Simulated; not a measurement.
**A convergence test on GaSe (GaSe-type monolayer): k mesh of the density**

How far can the k mesh of the density be lowered for the gap of GaSe (GaSe-type monolayer)?

Main program and level: unnamed code; DFT, PBE, plane waves, PAW.

Most raw output is cut from this account.

## 1. Set-up

The cell holds 4 atoms: 2 Ga and 2 Se. Cell: a = 3.817 Å, b = 3.817 Å, c = 32.634 Å, α = 90.0°, β = 90.0°, γ = 120.0°. Vacuum lies along c.

The structure was relaxed with PBE. The runs that relaxed it are not among those shown. The default PAW set here is soft_2. Its files were made with PBE. The Coulomb interaction is cut off across the vacuum.

## 2. k mesh of the density: 3×3×1

The input, input.yaml:

```yaml
crystal:
  lattice:
    - [3.8168664122, 0.0, 0.0]
    - [-1.9084332061, 3.3055032758, 0.0]
    - [0.0, 0.0, 32.6337119992]
  atoms:
    - { symbol: Ga, position: [0.3333333333, 0.6666666667, 0.3748946219] }
    - { symbol: Ga, position: [0.3333333333, 0.6666666667, 0.2992548589] }
    - { symbol: Se, position: [0.6666666667, 0.3333333333, 0.4107674101] }
    - { symbol: Se, position: [0.6666666667, 0.3333333333, 0.2633820707] }
  periodic: [true, true, false]
kpoints:
  mp_grid: { grid: [3, 3, 1] }
  band_path:
    path:
      - [0.0, 0.0, 0.0]
      - [0.5, 0.0, 0.0]
      - [0.3333333333, 0.3333333333, 0.0]
      - [0.0833333333, 0.0833333333, 0.0]
    npoints: 1
hamiltonian:
  xc: pbe
scf:
  occupations: { method: fixed }
  n_extra_bands: 5
output:
  eigenvalues: true
  forces: true
  stress: true
  write_density: true
  write_potential: true
  elf: true
  volumetric_format: npy
```

Launch:

```
> dft run input.yaml --threads 2 --pin off --max-ram 92160MiB --backend cuda --events-out ev --progress --plain --runs-dir out --devices 1 --max-vram 13GiB  # rebuilt from the run's record
```

Elapsed: 11 s, on 1 × NVIDIA H100 80GB HBM3 (shared by 6 runs) with 2 threads of AMD EPYC 7R13 (Zen 3), shared host; peak memory 1 GiB.

Numbers from this step:

```
gap                  : 1.786 eV
valence top at       : k = (0.083, 0.083, 0.000)
conduction bottom at : Γ
least direct gap     : 1.892 eV
```

The gap is indirect, with the least direct gap 0.11 eV higher.

## 3. k mesh of the density: 6×6×1

input.yaml, as its differences from that of step 2:

```diff
@@ -12,3 +12,3 @@
 kpoints:
-  mp_grid: { grid: [3, 3, 1] }
+  mp_grid: { grid: [6, 6, 1] }
   band_path:
@@ -29,5 +29 @@
   stress: true
-  write_density: true
-  write_potential: true
-  elf: true
-  volumetric_format: npy
```

It took 11 s on 1 × NVIDIA H100 80GB HBM3 (shared by 6 runs) with 2 threads; peak memory 1.1 GiB.

Numbers from this step:

| Quantity | Value |
| --- | --- |
| gap | 1.794 eV |
| valence top at | k = (0.083, 0.083, 0.000) |
| conduction bottom at | Γ |
| least direct gap | 1.897 eV |

The gap is 1.794 eV, +0.008 eV from the run before at this level.

## 4. k mesh of the density: 12×12×1 (the default)

input.yaml, the sections that differ from step 3:

```yaml
kpoints:
  mp_grid: { grid: [12, 12, 1] }
  band_path:
    path:
      - [0, 0, 0]
      - [0.5, 0, 0]
      - [0.3333333333333, 0.3333333333333, 0]
      - [0, 0, 0]
    npoints: 10
scf:
  occupations: { method: fermi_dirac, width: 0.02 }
  n_extra_bands: 5
output:
  eigenvalues: true
  forces: true
  stress: true
  write_density: true
  write_potential: true
  elf: true
  volumetric_format: npy
# crystal, hamiltonian: as in step 3
```

Elapsed: 12 s, on 1 × NVIDIA H100 80GB HBM3 (shared by 6 runs) with 2 threads; peak memory 1.1 GiB.

Numbers from this step:

- gap: 1.794 eV
- valence top at: k = (0.083, 0.083, 0.000)
- conduction bottom at: Γ
- least direct gap: 1.898 eV

The gap is 1.794 eV, as in the run before at this level.

## 5. The series

Differences are against the last row; a negative gap means that bands overlap, and a run with a band path holds that path's time. Times are wall times on 1 × NVIDIA H100 80GB HBM3 (shared by 6 runs) with 2 threads of AMD EPYC 7R13 (Zen 3), shared host, good to a factor of about two.

```
k mesh of the density  gap (eV)  direct gap (eV)  gap error (eV)  energy error (meV/atom)  irreducible k  time
                3×3×1     1.786            1.892          −0.008                   +108.4              3  11 s
                6×6×1     1.794            1.897         −0.0003                     +2.7              7  11 s
              12×12×1     1.794            1.898          +0.000                     +0.0             19  12 s
```

## 6. Results

```json
{
 "3×3×1": "1.786 eV",
 "6×6×1": "1.794 eV",
 "12×12×1": "1.794 eV"
}
```

What this shows: The gap holds to 0.02 eV from 3×3×1 on, the cheapest setting tried. At 3×3×1 the gap is off by −0.008 eV and the energy by +108 meV/atom. The gap is read over the mesh and added points near the edges, so meshes differ mainly through the density and, for a hybrid, the exchange operator.

[Paths, hosts, dates, memory and timing lines, banners, echoed tables and standing remarks are left out of the program output.]

[Logs are printed without paths, hosts, clocks, repeated set-up lines and the standing remarks that a program may print on its own settings, such as how far it seeks lower states.]

[Runs of the session that timed out or met a known fault of the program may be left out.]

[Cells called generated may have been cut or substituted from an entry of the Crystallography Open Database or the Materials Project.]

[Hosts, paths, dates, database ids (printed as entryN), source tags and the programs' standing remarks are cut or masked in the printed files.]
